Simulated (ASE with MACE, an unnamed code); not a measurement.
# Adsorption of trimethylaluminium on Ru(0001): energy and structure

How much energy does the adsorption of trimethylaluminium on Ru(0001) release or cost, and how far does that hang on the level of theory?

Calculated with the unnamed code: Kohn-Sham DFT, PBE+D3(BJ), PAW (set soft_2), plane waves; cutoff 420 eV, fermi-dirac smearing of 0.1 eV (for the slabs). Every cell is relaxed with this functional, then solved at fixed geometry with r2SCAN+D4 and PBE+D3(BJ) on a denser mesh. Cutoffs: 420 eV for PBE+D3(BJ); 500 eV for r2SCAN+D4.

**The cells**

The cell holds 36 atoms: 36 Ru. Its edges and angles: a = 8.160 Å, b = 8.160 Å, c = 22.435 Å, α = 90.0°, β = 90.0°, γ = 60.0°. It derives from Ru (Ru(0001)). The starting structure: Hcp Ru(0001), 3 x 3 cells, four layers (lattice constants typed as starting values near PBE's), about 15 Å of vacuum, lower atoms held. Vacuum lies along c. 18 atoms are held.

- Trimethylaluminium on Ru(0001): one whole molecule of trimethylaluminium lowered over a top site, eased by MACE.

Molecules sit alone in boxes of 15 to 16 Å, at Γ at every level, with a smearing of 0.01 eV.

The input of the single point on the relaxed bare surface:

```yaml
crystal:
  lattice:
    - [8.16, 0.0, 0.0]
    - [4.08, 7.06677, 0.0]
    - [0.0, 0.0, 22.435]
  atoms:
    - { symbol: Ru, position: [0.88889, 0.22222, 0.04457] }
    - { symbol: Ru, position: [0.22222, 0.22222, 0.04457] }
    - { symbol: Ru, position: [0.55556, 0.22222, 0.04457] }
    - { symbol: Ru, position: [0.88889, 0.55556, 0.04457] }
    [... 30 atom lines left out ...]
    - { symbol: Ru, position: [0.33333, 0.66667, 0.32649] }
    - { symbol: Ru, position: [0.66667, 0.66667, 0.32649] }
kpoints:
  mp_grid: { grid: [3, 3, 1] }
hamiltonian:
  xc: pbe
  dispersion: d3bj
scf:
  occupations: { method: fermi_dirac, width: 0.1 }
output:
  forces: true
  populations: true
  dos:
    method: { smearing: { sigma: 0.08 } }
    de: 0.1
    projected:
      site_lists:
        Ru: [Ru]
        slab: [... 36 sites ...]
  eigenvalues: true
  write_density: true
  write_potential: true
  volumetric_format: npy
```

| cell | formula | k-mesh | relaxation steps | gain on relaxing (eV) | free energy, PBE+D3(BJ) (eV) | time of its runs on this page |
| --- | --- | --- | --- | --- | --- | --- |
| Ru(0001) | Ru36 | 3×3×1 | 4 | 0.22 | -211630.513 | 26 s |
| trimethylaluminium on Ru(0001) | AlH9Ru36C3 | 3×3×1 | 42 | 2.67 | -213068.256 | 92 s |
| trimethylaluminium | AlH9C3 | 1×1×1 | 5 | 0.04 | -1435.052 | 17 s |

**Reaction energies**

Products less reactants, from the free energies above and their like at the other levels, in eV; negative values release energy:

| change | PBE+D3(BJ) | r2SCAN+D4 | PBE+D3(BJ), denser mesh |
| --- | --- | --- | --- |
| adsorption of trimethylaluminium | -2.69 | -2.42 | -2.70 |

Worked for the first row at PBE+D3(BJ): (-213068.256) − (-211630.513) − (-1435.052) = -2.691 eV (from unrounded energies).

**What the relaxations did**

Bonds are pairs closer than 1.18 times the sum of covalent radii; a bond counts as made or broken only if it crosses from under that bound to over 1.3 times, or back. All concern the added atoms.

| cell | bonds to the surface at the end | nearest contact (Å) | made in DFT | broken in DFT | largest move (Å) |
| --- | --- | --- | --- | --- | --- |
| trimethylaluminium on Ru(0001) | 3 C–Ru, 3 Al–Ru and 1 H–Ru | H–Ru 1.89 | 3 C–Ru, 3 Al–Ru and 1 H–Ru | 1 Al–C | 4.34 |

**Findings**

The change releases 2.69 eV at PBE+D3(BJ). The molecule has lost 1 of its 12 bonds, so the adsorption is dissociative. At the same geometries the levels give -2.69 (PBE+D3(BJ)) to -2.42 eV (r2SCAN+D4) and the denser mesh leaves it within 0.01 eV. Bonds broke during the DFT relaxation of trimethylaluminium on Ru(0001), so its name describes the start, not the end.

Limits: These are static energies with no barriers, zero-point energy or heat. Where a gas molecule is taken up, its entropy is lost, which at room temperature and above is worth several tenths of an eV to over 1 eV a molecule and isn't counted. All slabs, the starting one too, were first eased by a machine-learned potential, and one starting arrangement a cell was relaxed; others may lie lower. Only one face is changed, and the cells carry no dipole correction. Levels with D3 or D4 differ in the size of their dispersion terms as well as in the functional. The reference for trimethylaluminium is the monomer, though the vapour holds dimers; counting from a dimer would weaken the binding by some tenths of an eV. Pairwise D3 takes no account of screening in a metal. In some runs the program notes that positions were snapped to a detected symmetry and the exchange-correlation potential is rough where the density is thin.

Measured cost of this study's runs, whether or not they are used above (Ru; AlH9Ru36C3; AlH9C3, 13 to 49 atoms), on shared hosts:

| program | run | level | k-mesh | cutoff | hardware | runs | wall time |
| --- | --- | --- | --- | --- | --- | --- | --- |
| unnamed code | SCF | PBE+D3(BJ) | 1×1×1 to 4×4×1 | 420 eV | 1 × NVIDIA H100 80GB HBM3 with 6 threads of AMD EPYC 7R13 (Zen 3) | 4 | 3.6 to 5.8 s each |
| unnamed code | relaxation of atoms | PBE+D3(BJ) | 1×1×1 to 3×3×1 | 420 eV | 1 × NVIDIA H100 80GB HBM3 with 6 threads of AMD EPYC 7R13 (Zen 3) | 3 | 6.3 to 74 s each |
| unnamed code | SCF and DOS | PBE+D3(BJ) | 1×1×1 to 3×3×1 | 420 eV | 1 × NVIDIA H100 80GB HBM3 with 6 threads of AMD EPYC 7R13 (Zen 3) | 3 | 2.2 to 6.2 s each |
| unnamed code | SCF | r2SCAN+D4 | 1×1×1 to 3×3×1 | 500 eV | 1 × NVIDIA H100 80GB HBM3 with 6 threads of AMD EPYC 7R13 (Zen 3) | 3 | 4.5 to 6.4 s each |

[Logs are printed without paths, hosts, clocks, repeated set-up lines and the standing remarks that a program may print on its own settings, such as how far it seeks lower states.]

[Hosts, paths, dates, database ids (printed as entryN), source tags and the programs' standing remarks are cut or masked in the printed files.]
